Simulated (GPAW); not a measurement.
Entries from a set of simulations; values are calculated unless marked as measured.

```cif
data_crse2
_symmetry_space_group_name_H-M 'P 1'
_symmetry_Int_Tables_number 1
_cell_length_a 3.4506
_cell_length_b 3.4506
_cell_length_c 18.9928
_cell_angle_alpha 90.000
_cell_angle_beta 90.000
_cell_angle_gamma 120.000
_cell_volume 195.84
loop_
_atom_site_label
_atom_site_type_symbol
_atom_site_fract_x
_atom_site_fract_y
_atom_site_fract_z
_atom_site_occupancy
Se1 Se 0.66667 0.33333 0.42121 1
Cr2 Cr 0.00000 0.00000 0.50000 1
Se3 Se 0.33333 0.66667 0.57879 1
_calc_subject '1T-CrSe2 monolayer: simulated STM images'
_calc_method 'GPAW, PAW setups; slab in vacuum (and 1 further level or step)'
_calc_program 'GPAW 26.7.0'
_calc_settings_of_one_run 'mode pw, cutoff 400 eV, PBE, k mesh (12, 12), fermi-dirac smearing, smearing width 0.05 eV, nbands 160, dipole on, probe 5.8 Å, height 4 Å, vac 8 Å, STM (-1.5, 2) V, collinear spin, starting moments 0 3 0 μB'
_calc_cost '3 runs, 14 min in all on 1 thread of Arm Neoverse V1, shared host (the runs of this entry)'
_calc_notes 'One magnetic start was tried; another order may lie lower. The layer’s cell and atoms come from the relaxation; spin-orbit coupling and temperature are left out.'
_calc_work_function_upper_and_lower_face '5.559 and 5.553 eV'
_calc_dipole_along_the_normal '-7.5e-5 e Å, near the numerical noise'
_calc_corrugation_at_minus_1p5_v '0.177 Å'
_calc_corrugation_at_2_v '0.0805 Å'
```

[Logs are printed without paths, hosts, clocks, repeated set-up lines and the standing remarks that a program may print on its own settings, such as how far it seeks lower states.]

[Hosts, paths, dates, database ids (printed as entryN), source tags and the programs' standing remarks are cut or masked in the printed files.]
